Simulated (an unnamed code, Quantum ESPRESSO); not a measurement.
# 2H-WTe2, layer by layer, part 4 of 8

What does each added layer of 2H-WTe2 bring in screening, and what does it do to the gap?

Quantum ESPRESSO 7.5; plane-wave DFT, PBE, GBRV ultrasoft pseudopotentials; geometry by the unnamed code with PAW datasets.

So far. Step 6 (Potential by pp.x, 1 layer): The slope in the vacuum is 0.100 eV/Å for an applied 0.10 V/Å, as it should be. Step 7 (Band structure, 1 layer: no field): Along this path the valence top lies at K and the conduction bottom at K.

### Step 9. Relaxation with the unnamed code, 2 layers

Level of this step: plane-wave DFT, PBE-D3(BJ), unnamed-code PAW (unnamed code).

System of this step: 2H-WTe2, 2 layers, AA' stacking. The cell holds 6 atoms: 4 Te and 2 W. Cell: a = 3.550 Å, b = 3.550 Å, c = 28.267 Å, α = 90.0°, β = 90.0°, γ = 120.0°. It derives from WTe2. Vacuum lies along c.

The input, input.yaml:

```yaml
crystal:
  lattice:
    - [3.55, 0.0, 0.0]
    - [-1.775, 3.0743901834, 0.0]
    - [0.0, 0.0, 28.2672636875]
  atoms:
    - { symbol: Te, position: [0.3333333333, 0.6666666667, 0.3007011961] }
    - { symbol: W, position: [0.0, 0.0, 0.3711648937] }
    - { symbol: Te, position: [0.3333333333, 0.6666666667, 0.4416285914] }
    - { symbol: Te, position: [0.0, 0.0, 0.5583714086] }
    - { symbol: W, position: [0.3333333333, 0.6666666667, 0.6288351063] }
    - { symbol: Te, position: [0.0, 0.0, 0.6992988039] }
kpoints:
  mp_grid: { grid: [12, 12, 1] }
hamiltonian:
  xc: pbe
  dispersion: d3bj
scf:
  occupations: { method: fermi_dirac, width: 0.05 }
  convergence: { dr2_threshold: 1.0e-08 }
efield:
  axis: 3
  dipole_correction: true
  ramp_position: 0.97
  ramp_width: 0.04
relax:
  f_tol: 0.01
  cell: { fix: [c, alpha, beta] }
output:
  write_potential: true
  write_density: true
  volumetric_format: npy
```

Launch:

```console
dft run input.yaml --threads 4 --pin off --max-ram 16384MiB --backend cpu --events-out ev --progress --plain --runs-dir out
```

Numbers of over 12 decimals in the logs are rounded to 6 here.

The program printed:

```text
[...]
Crystal: 6 atoms, lattice volume = 308.511 Å³
Basis set: ecut = 420 eV, 5945 PW (Γ), exchange–correlation on 48×48×384 points (8 copies of the dense FFT grid, shifted against one another)
Bands: 56, of which v1, the nominal top of the filled ones, is band 46 counted from 1 (45 counted from 0)
Symmetry: 6 space group operations
k-points: 19 of 144 (time reversal used)
[...]
SCF iter   1: F=—  HF=-48691.704393 eV  |F-HF|=—  |Δ(HF+E_count)|=         —  Δρ=3.29e-3  dr2=1.07e-1  ethr=1.77e-3  p=0.000 e·Å  D=1.22e-4 V/Å  ΔV_dip=-0.00 eV  dr2_dipole=2.54e-6  V_vac-E_F(+/−)=4.31/4.31 eV  ⟨swp⟩=10.3  Hψ=4687  notcnv=0
[...]
SCF iter  12: F=-48691.707690 eV  HF=-48691.707690 eV  |F-HF|=6.62e-10  |Δ(HF+E_count)|=   1.78e-9  Δρ=5.03e-7  dr2=3.08e-9  ethr=1.09e-11  p=0.000 e·Å  D=4.68e-7 V/Å  ΔV_dip=-0.00 eV  dr2_dipole=9.24e-11  V_vac-E_F(+/−)=4.08/4.08 eV  ⟨swp⟩=7.5  Hψ=5955  notcnv=0
SCF 1 converged in 12 iterations: F = -48691.707690 eV  dr2 = 3.08e-9
[...]
relax step   1: F+E_penalty+E_count = -48691.70769006 eV  Δ(F+E_penalty+E_count) = +0.000e0 eV  max|allowed force component| = 2.106e0 eV/Å  Δτ_max = 0.0000 Å  P = -5.565 GPa  Ω = 308.511 Å³  fix = [c, alpha, beta]  reactions: c -8.825 GPa  (12 SCF iters, accepted)
Crystal: 6 atoms, lattice volume = 300.485 Å³
Basis set: ecut = 420 eV, 5885 PW (Γ), exchange–correlation on 48×48×384 points (8 copies of the dense FFT grid, shifted against one another)
[...]
SCF iter  11: F=-48692.517857 eV  HF=-48692.517857 eV  |F-HF|=1.89e-9  |Δ(HF+E_count)|=   9.12e-9  Δρ=5.36e-7  dr2=2.77e-9  ethr=1.09e-11  p=-0.000 e·Å  D=-8.36e-7 V/Å  ΔV_dip=0.00 eV  dr2_dipole=4.11e-10  V_vac-E_F(+/−)=4.12/4.12 eV  ⟨swp⟩=7.9  Hψ=6716  notcnv=0
SCF 2 converged in 11 iterations: F = -48692.517857 eV  dr2 = 2.77e-9
[...]
relax step   2: F+E_penalty+E_count = -48692.51785700 eV  Δ(F+E_penalty+E_count) = -8.102e-1 eV  max|allowed force component| = 4.390e-1 eV/Å  Δτ_max = 0.1950 Å  P = +0.695 GPa  Ω = 300.485 Å³  energy of the carried Pulay correction = +8.078e-4 eV  fix = [c, alpha, beta]  reactions: c +0.988 GPa  (11 SCF iters, accepted)
Crystal: 6 atoms, lattice volume = 298.817 Å³
Basis set: ecut = 420 eV, 5825 PW (Γ), exchange–correlation on 48×48×384 points (8 copies of the dense FFT grid, shifted against one another)
[...]
SCF iter  10: F=-48692.574347 eV  HF=-48692.574347 eV  |F-HF|=5.65e-9  |Δ(HF+E_count)|=   5.25e-8  Δρ=8.57e-7  dr2=8.30e-9  ethr=1.09e-11  p=0.000 e·Å  D=3.59e-6 V/Å  ΔV_dip=-0.00 eV  dr2_dipole=2.98e-9  V_vac-E_F(+/−)=4.09/4.09 eV  ⟨swp⟩=8.8  Hψ=7504  notcnv=0
SCF 3 converged in 10 iterations: F = -48692.574347 eV  dr2 = 8.30e-9
relax step   3: F+E_penalty+E_count = -48692.57434714 eV  Δ(F+E_penalty+E_count) = -5.649e-2 eV  max|allowed force component| = 1.286e-1 eV/Å  Δτ_max = 0.1931 Å  P = -0.191 GPa  Ω = 298.817 Å³  energy of the carried Pulay correction = +9.782e-4 eV  fix = [c, alpha, beta]  reactions: c -0.637 GPa  (10 SCF iters, accepted)
[...]
relax step   4: F+E_penalty+E_count = -48692.57959645 eV  Δ(F+E_penalty+E_count) = -5.249e-3 eV  max|allowed force component| = 4.968e-3 eV/Å  Δτ_max = 0.0538 Å  P = +0.047 GPa  Ω = 300.072 Å³  energy of the carried Pulay correction = +8.499e-4 eV  fix = [c, alpha, beta]  reactions: c -0.020 GPa  (10 SCF iters, accepted)
[...]
relax step   5: F+E_penalty+E_count = -48692.57970238 eV  Δ(F+E_penalty+E_count) = -1.059e-4 eV  max|allowed force component| = 4.307e-4 eV/Å  Δτ_max = 0.0067 Å  P = -0.009 GPa  Ω = 300.744 Å³  energy of the carried Pulay correction = +7.813e-4 eV  fix = [c, alpha, beta]  reactions: c -0.012 GPa  (8 SCF iters, accepted)
[...]
SCF iter   4: F=-48692.578868 eV  HF=-48692.578868 eV  |F-HF|=2.97e-9  |Δ(HF+E_count)|=   6.72e-9  Δρ=1.67e-6  dr2=4.67e-9  ethr=1.09e-11  p=0.000 e·Å  D=1.69e-6 V/Å  ΔV_dip=-0.00 eV  dr2_dipole=1.53e-9  V_vac-E_F(+/−)=4.09/4.09 eV  ⟨swp⟩=12.0  Hψ=7457  notcnv=0
SCF 6 converged in 4 iterations: F = -48692.578868 eV  dr2 = 4.67e-9
relax step   6: F+E_penalty+E_count = -48692.57886783 eV  Δ(F+E_penalty+E_count) = +8.345e-4 eV  max|allowed force component| = 3.465e-4 eV/Å  Δτ_max = 0.0000 Å  P = -0.008 GPa  Ω = 300.744 Å³  fix = [c, alpha, beta]  reactions: c -0.010 GPa  stress off target by 6.33e-3 GPa on what of the cell is left free  SCF on the basis re-selected at this cell (its energy is not comparable with the rows above)  (4 SCF iters)
basis re-selected at this cell: Δ(F+E_penalty+E_count) = +8.345e-4 eV, ΔP = +0.001 GPa vs the last step (what re-selecting the basis moved, of the pressure what is left beyond the Pulay correction that the steps carried, after the strain that the cell walked since its last selection, with what the two solves' SCF thresholds leave and, on support functions, any second-order correction that the steps lacked; it is no m [...]
SCF converged after 4 iterations
Free energy (F): -48692.578868 eV
[...]
Internal energy: -48692.578864 eV  (E = F + TS)
E sigma→0 (E₀):  -48692.578866 eV
Entropy (-TS):   -0.000004 eV (-0.001 meV/atom)
Fermi energy:    4.634470 eV
Dipole field:    D = -0.000041 V/Å  (p = -0.000068 e·Å, saw-weighted, corrected)
Work function:   Φ+ = 4.0899 eV   Φ− = 4.0887 eV
[...]
--- Forces (eV/Å), atoms counted from 1 ---
  atom   1  Te     0.00000000     0.00000000     0.00019846
  atom   2  W      0.00000000     0.00000000     0.00030207
  atom   3  Te     0.00000000     0.00000000    -0.00034064
  atom   4  Te     0.00000000     0.00000000     0.00034883
  atom   5  W      0.00000000     0.00000000    -0.00031289
  atom   6  Te     0.00000000     0.00000000    -0.00018181
  max |Σ_I F_I| component: 1.40e-5 eV/Å
--- Stress (GPa, compression-positive) ---
       -0.006326       0.000000       0.000000
        0.000000      -0.006326       0.000000
       -0.000000       0.000000      -0.010436
  P = ⅓ Tr σ = -0.0077 GPa (-0.077 kbar)
--- Band table (eV; the first three rows and the last of 19) ---
  k-point 0: bands = [... 42 lower, 3.2562, 3.2562, 3.2893, 4.1218, 7.1792, 7.1792, 7.2870, 7.2870, ... 6 higher]
  k-point 1: bands = [... 42 lower, 3.1568, 3.2536, 3.3366, 4.0598, 6.8497, 6.9028, 6.9598, 7.0146, ... 6 higher]
  k-point 2: bands = [... 42 lower, 2.8733, 3.1388, 3.2943, 3.7038, 6.0639, 6.2399, 6.4675, 6.6299, ... 6 higher]
  k-point 18: bands = [... 42 lower, 2.1155, 2.1156, 3.9517, 4.1483, 5.2902, 5.2903, 5.7048, 6.3771, ... 6 higher]
--- Relaxed structure (5 steps of the walk, 5 accepted, 1 SCFs on fresh bases) ---
[...]
cell:  # Å, volume = 300.7444 Å³
    - [3.505029, 0, 0]
    - [-1.752514, 3.035444, 0]
    - [0, 0, 28.2672636875]
  atoms:
    - { symbol: Te, position: [0.333333, 0.666667, 0.313962] }
    - { symbol: W, position: [2.1601414924514935e-18, -2.7755575615628914e-17, 0.378495] }
    - { symbol: Te, position: [0.333333, 0.666667, 0.443081] }
    - { symbol: Te, position: [-4.279747218452777e-19, -2.7755575615628895e-17, 0.556919] }
    - { symbol: W, position: [0.333333, 0.666667, 0.621505] }
    - { symbol: Te, position: [-3.90762394572987e-18, -2.7755575615628895e-17, 0.686038] }
```

The job ended after 56 s (4 threads of Arm Neoverse V1, shared host; peak memory 0.81 GiB; 3.6 min of CPU time).

Step by step:

| step | energy less that of the first step (eV) | largest force component (eV/Å) | pressure (GPa) | volume (Å³) |
| --- | --- | --- | --- | --- |
| 1 | 0.0000 | 2.1061 | -5.57 | 308.51 |
| 2 | -0.8102 | 0.4390 | 0.69 | 300.48 |
| 3 | -0.8667 | 0.1286 | -0.19 | 298.82 |
| 4 | -0.8719 | 0.0050 | 0.05 | 300.07 |
| 5 | -0.8720 | 0.0004 | -0.01 | 300.74 |
| 6* | -0.8712 | 0.0003 | -0.01 | 300.74 |

Relaxation steps marked * repeat the geometry before them on a plane-wave basis chosen anew for their cell, so energy and pressure can jump there.

Forces are held to the 6 operations that the run works with; a distortion that breaks them can't arise in this run.

| cell as run | before | after | change |
| --- | --- | --- | --- |
| a (Å) | 3.550 | 3.505 | -1.3 % |
| b (Å) | 3.550 | 3.505 | -1.3 % |

The atoms that moved most (Å, along periodic axes as changes of fractional coordinates times the final cell, across vacuum about the mean position):

| atom | dx | dy | dz | length |
| --- | --- | --- | --- | --- |
| Te6 | 0.000 | 0.000 | -0.375 | 0.375 |
| Te1 | 0.000 | 0.000 | 0.375 | 0.375 |
| W2 | 0.000 | 0.000 | 0.207 | 0.207 |
| W5 | 0.000 | 0.000 | -0.207 | 0.207 |
| Te3 | 0.000 | 0.000 | 0.041 | 0.041 |
| Te4 | 0.000 | 0.000 | -0.041 | 0.041 |

The relaxed structure:

```xyz
6
Lattice="3.5050 0.0000 0.0000 -1.7525 3.0354 0.0000 0.0000 0.0000 28.2673" Properties=species:S:1:pos:R:3
Te    0.0000    2.0236    8.8748
W     0.0000    0.0000   10.6990
Te    0.0000    2.0236   12.5247
Te    0.0000    0.0000   15.7426
W     0.0000    2.0236   17.5682
Te    0.0000    0.0000   19.3924
```

Read from the output:

- free energy: -48692.5789 eV
- Fermi energy: 4.634 eV
- gap by band count: 1.049 eV
- dipole along the normal: -6.84e-5 e·Å
- vacuum level at the upper face over a Fermi level inside the gap: 4.090 eV
- vacuum level at the lower face over a Fermi level inside the gap: 4.089 eV

### Step 10. SCF with pw.x, 2 layers: no field

Level of this step: plane-wave DFT, PBE, GBRV ultrasoft pseudopotentials (Quantum ESPRESSO 7.5).

The input, n2.f0.in:

```
&control
  prefix = 'n2.f0'
  outdir = './out'
  pseudo_dir = './pseudo'
  calculation = 'scf'
  tprnfor = .true.
  tefield = .true.
  dipfield = .true.
/
&system
  ibrav = 0
  nat = 6
  ntyp = 2
  ecutwfc = 40
  ecutrho = 200
  occupations = 'smearing'
  smearing = 'fd'
  degauss = 0.004
  edir = 3
  emaxpos = 0.97
  eopreg = 0.04
  eamp = 0.0
  nbnd = 30
/
&electrons
  conv_thr = 1e-09
  mixing_beta = 0.4
  electron_maxstep = 120
  mixing_mode = 'plain'
/
ATOMIC_SPECIES
  Te  127.6000  te_pbe_v1.uspp.F.UPF
  W   183.8400  w_pbe_v1.2.uspp.F.UPF
CELL_PARAMETERS angstrom
  3.50502878003791 -0.00000000000000 -0.00000000000000
  -1.75251439001895 3.03544396450841 -0.00000000000000
  -0.00000000000000 -0.00000000000000 28.26726368750000
ATOMIC_POSITIONS crystal
  Te  0.333333333333 0.666666666667 0.313961907452
  W   0.000000000000 -0.000000000000 0.378495464740
  Te  0.333333333333 0.666666666667 0.443080953071
  Te  -0.000000000000 -0.000000000000 0.556919050450
  W   0.333333333333 0.666666666667 0.621504579014
  Te  -0.000000000000 -0.000000000000 0.686038045274
K_POINTS automatic
  12 12 1 0 0 0
```

Launch:

```console
OMP_NUM_THREADS=1 mpirun -n 4 pw.x -nk 4 -in n2.f0.in > n2.f0.out
```

The program printed:

```text
[banner, memory and clock lines left out]
Program PWSCF v.7.5 starts
[...]
number of electrons       =        52.00
     number of Kohn-Sham states=           30
     kinetic-energy cutoff     =      40.0000  Ry
     charge density cutoff     =     200.0000  Ry
[...]
number of k points=    74  Fermi-Dirac smearing, width (Ry)=  0.0040
[...]
Dense  grid:    96811 G-vectors     FFT dimensions: (  30,  30, 243)
[...]
negative rho (up, down):  1.311E-01 0.000E+00
[...]
Starting wfcs are   42 randomized atomic wfcs
[...]
negative rho (up, down):  1.340E-01 0.000E+00
[...]
estimated scf accuracy    <       0.32109110 Ry
[...]
negative rho (up, down):  1.341E-01 0.000E+00
[...]
estimated scf accuracy    <       0.60828972 Ry
[...]
negative rho (up, down):  1.361E-01 0.000E+00
[...]
estimated scf accuracy    <       0.02451814 Ry
[...]
negative rho (up, down):  1.370E-01 0.000E+00
[...]
estimated scf accuracy    <       0.17369898 Ry
[...]
negative rho (up, down):  1.370E-01 0.000E+00
[...]
estimated scf accuracy    <       0.04519978 Ry
[...]
negative rho (up, down):  1.373E-01 0.000E+00
[...]
estimated scf accuracy    <       0.02171877 Ry
[...]
negative rho (up, down):  1.374E-01 0.000E+00
[...]
estimated scf accuracy    <       0.00757284 Ry
[...]
negative rho (up, down):  1.375E-01 0.000E+00
[...]
estimated scf accuracy    <       0.00476748 Ry
[...]
negative rho (up, down):  1.375E-01 0.000E+00
[...]
estimated scf accuracy    <       0.00107201 Ry
[...]
negative rho (up, down):  1.376E-01 0.000E+00
[...]
estimated scf accuracy    <       0.00042318 Ry
[...]
negative rho (up, down):  1.376E-01 0.000E+00
[...]
estimated scf accuracy    <       0.00029841 Ry
[...]
negative rho (up, down):  1.376E-01 0.000E+00
[...]
estimated scf accuracy    <       0.00001088 Ry
[...]
negative rho (up, down):  1.376E-01 0.000E+00
[...]
estimated scf accuracy    <       0.00001437 Ry
[...]
negative rho (up, down):  1.376E-01 0.000E+00
[...]
estimated scf accuracy    <       0.00000311 Ry
[...]
negative rho (up, down):  1.376E-01 0.000E+00
[...]
estimated scf accuracy    <       0.00000144 Ry
[...]
negative rho (up, down):  1.376E-01 0.000E+00
[...]
estimated scf accuracy    <       0.00000046 Ry
[...]
negative rho (up, down):  1.376E-01 0.000E+00
[...]
estimated scf accuracy    <       0.00000003 Ry
[...]
negative rho (up, down):  1.376E-01 0.000E+00
[...]
Total length         51.2807 bohr
[...]
estimated scf accuracy    <       0.00000003 Ry
[...]
negative rho (up, down):  1.376E-01 0.000E+00
[...]
Computed dipole along edir(3) :
        Dipole               -0.0000 Ry au,         -0.0000 Debye
        Dipole field         -0.0000 Ry au,
        Potential amp.        0.0000 Ry
        Total length         51.2807 bohr
[...]
the Fermi energy is     3.4372 ev
!    total energy              =    -424.27613089 Ry
     estimated scf accuracy    <          9.2E-10 Ry
     smearing contrib. (-TS)   =      -0.00000100 Ry
     internal energy E=F+TS    =    -424.27612989 Ry
[...]
one-electron contribution =   -2540.84590102 Ry
     hartree contribution      =    1275.88456691 Ry
     xc contribution           =    -140.46578613 Ry
     ewald contribution        =     981.15099034 Ry
     electric field correction =       0.00000000 Ry
     convergence has been achieved in  19 iterations
     negative rho (up, down):  1.376E-01 0.000E+00
[...]
Total force =     0.018442     Total SCF correction =     0.000101
[...]
```

This step gave:

| Property | Result |
| --- | --- |
| free energy | -5772.5708 eV |
| Fermi energy | 3.437 eV |
| dipole along the normal | 0 e·Å |
| valence top, on the run's zero | 2.969 eV |
| conduction bottom, on the run's zero | 3.982 eV |
| gap by band count | 1.013 eV |

### Step 11. Electrostatic potential, 2 layers

The input, n2.f0.pot.in:

```
&inputpp
  prefix = 'n2.f0'
  outdir = './out'
  filplot = 'n2.f0.pot.dat'
  plot_num = 11
/
```

Launch:

```console
OMP_NUM_THREADS=1 mpirun -n 4 pp.x -in n2.f0.pot.in > n2.f0.pot.out
```

Hardware: 4 MPI ranks.

Numbers from this step:

```
slope of the potential above                                          : 1.11e-4 eV/Å
upper vacuum line continued to the top atoms, over the valence top    : 4.538 eV
slope of the potential below                                          : -9.03e-5 eV/Å
lower vacuum line continued to the bottom atoms, over the valence top : 4.538 eV
vacuum level at the upper face over the valence top of the mesh       : 4.539 eV
vacuum level at the lower face over the valence top of the mesh       : 4.539 eV
```

### Step 12. SCF with pw.x, 2 layers: field 0.1 V/Å

n2.f1.in, as its differences from the input of step 10:

```diff
@@ -1,3 +1,3 @@
 &control
-  prefix = 'n2.f0'
+  prefix = 'n2.f1'
   outdir = './out'
@@ -21,3 +21,3 @@
   eopreg = 0.04
-  eamp = 0.0
+  eamp = 0.00194469
   nbnd = 30
@@ -29,2 +29,3 @@
   mixing_mode = 'plain'
+  startingpot = 'file'
 /
```

Launch:

```console
cp -r out/n2.f0.save out/n2.f1.save
OMP_NUM_THREADS=1 mpirun -n 4 pw.x -nk 4 -in n2.f1.in > n2.f1.out
```

The program printed:

```text
[banner, memory and clock lines left out]
Program PWSCF v.7.5 starts
[...]
number of electrons       =        52.00
     number of Kohn-Sham states=           30
     kinetic-energy cutoff     =      40.0000  Ry
     charge density cutoff     =     200.0000  Ry
[...]
number of k points=    74  Fermi-Dirac smearing, width (Ry)=  0.0040
[...]
Dense  grid:    96811 G-vectors     FFT dimensions: (  30,  30, 243)
[...]
The initial density is read from file :
[...]
negative rho (up, down):  1.376E-01 0.000E+00
[...]
Starting wfcs are   42 randomized atomic wfcs
[...]
negative rho (up, down):  1.377E-01 0.000E+00
[...]
estimated scf accuracy    <       0.04642480 Ry
[...]
negative rho (up, down):  1.378E-01 0.000E+00
[...]
estimated scf accuracy    <      30.56945730 Ry
[...]
negative rho (up, down):  1.377E-01 0.000E+00
[...]
estimated scf accuracy    <       0.05107896 Ry
[...]
negative rho (up, down):  1.377E-01 0.000E+00
[...]
estimated scf accuracy    <       0.01258031 Ry
[...]
negative rho (up, down):  1.377E-01 0.000E+00
[...]
estimated scf accuracy    <       0.01138444 Ry
[...]
negative rho (up, down):  1.377E-01 0.000E+00
[...]
estimated scf accuracy    <       0.00995289 Ry
[...]
negative rho (up, down):  1.377E-01 0.000E+00
[...]
estimated scf accuracy    <       0.00794062 Ry
[...]
negative rho (up, down):  1.376E-01 0.000E+00
[...]
estimated scf accuracy    <       0.00688135 Ry
[...]
negative rho (up, down):  1.376E-01 0.000E+00
[...]
estimated scf accuracy    <       0.00581853 Ry
[...]
negative rho (up, down):  1.376E-01 0.000E+00
[...]
estimated scf accuracy    <       0.00468665 Ry
[...]
negative rho (up, down):  1.375E-01 0.000E+00
[...]
estimated scf accuracy    <       0.00313233 Ry
[...]
negative rho (up, down):  1.375E-01 0.000E+00
[...]
estimated scf accuracy    <       0.00020100 Ry
[...]
negative rho (up, down):  1.376E-01 0.000E+00
[...]
estimated scf accuracy    <       0.00003287 Ry
[...]
negative rho (up, down):  1.376E-01 0.000E+00
[...]
estimated scf accuracy    <       0.00005818 Ry
[...]
negative rho (up, down):  1.376E-01 0.000E+00
[...]
estimated scf accuracy    <       0.00000888 Ry
[...]
negative rho (up, down):  1.376E-01 0.000E+00
[...]
estimated scf accuracy    <       0.00000652 Ry
[...]
negative rho (up, down):  1.376E-01 0.000E+00
[...]
estimated scf accuracy    <       0.00000054 Ry
[...]
negative rho (up, down):  1.376E-01 0.000E+00
[...]
estimated scf accuracy    <       0.00000080 Ry
[...]
negative rho (up, down):  1.376E-01 0.000E+00
[...]
estimated scf accuracy    <       0.00000009 Ry
[...]
negative rho (up, down):  1.376E-01 0.000E+00
[...]
estimated scf accuracy    <       0.00000004 Ry
[...]
negative rho (up, down):  1.376E-01 0.000E+00
[...]
estimated scf accuracy    <       0.00000003 Ry
[...]
negative rho (up, down):  1.376E-01 0.000E+00
[...]
estimated scf accuracy    <          3.5E-09 Ry
[...]
negative rho (up, down):  1.376E-01 0.000E+00
[...]
estimated scf accuracy    <          4.2E-09 Ry
[...]
negative rho (up, down):  1.376E-01 0.000E+00
[...]
estimated scf accuracy    <          1.6E-09 Ry
[...]
negative rho (up, down):  1.376E-01 0.000E+00
[...]
Computed dipole along edir(3) :
        Dipole                0.1405 Ry au,          0.3571 Debye
        Dipole field          0.0009 Ry au,
        E field amplitude [Ha a.u.]:  1.9447E-03
        Potential amp.        0.1102 Ry
        Total length         51.2807 bohr
[...]
the Fermi energy is     3.4526 ev
!    total energy              =    -424.27640411 Ry
     estimated scf accuracy    <          6.7E-11 Ry
     smearing contrib. (-TS)   =      -0.00000104 Ry
     internal energy E=F+TS    =    -424.27640307 Ry
[...]
one-electron contribution =   -2540.84374197 Ry
     hartree contribution      =    1275.88250112 Ry
     xc contribution           =    -140.46572836 Ry
     ewald contribution        =     981.15099034 Ry
     electric field correction =      -0.00042422 Ry
     convergence has been achieved in  25 iterations
     negative rho (up, down):  1.376E-01 0.000E+00
[...]
Total force =     0.018484     Total SCF correction =     0.000030
[...]
```

Hardware: 4 MPI ranks.

Numbers from this step:

```
free energy                          : -5772.5746 eV
Fermi energy                         : 3.453 eV
dipole along the normal              : 0.07435 e·Å
valence top, on the run's zero       : 2.988 eV
conduction bottom, on the run's zero : 3.996 eV
gap by band count                    : 1.007 eV
```

### Step 13. Electrostatic potential, 2 layers

The input, n2.f1.pot.in:

```
&inputpp
  prefix = 'n2.f1'
  outdir = './out'
  filplot = 'n2.f1.pot.dat'
  plot_num = 11
/
```

Launch:

```console
OMP_NUM_THREADS=1 mpirun -n 4 pp.x -in n2.f1.pot.in > n2.f1.pot.out
```

Numbers from this step:

* slope of the potential above: 0.1001 eV/Å
* upper vacuum line continued to the top atoms, over the valence top: 4.429 eV
* slope of the potential below: 0.09989 eV/Å
* lower vacuum line continued to the bottom atoms, over the valence top: 4.641 eV

The slope in the vacuum is 0.100 eV/Å for an applied 0.10 V/Å, as it should be.

[end of part 4 of 8]

[Logs are printed without paths, hosts, clocks, repeated set-up lines and the standing remarks that a program may print on its own settings, such as how far it seeks lower states.]

[Hosts, paths, dates, database ids (printed as entryN), source tags and the programs' standing remarks are cut or masked in the printed files.]

[Maps of the electrostatic potential energy from the unnamed code leave out the sawtooth potential of an applied field or a dipole correction, so their vacuum need not be flat; planar profiles and work functions include it.]
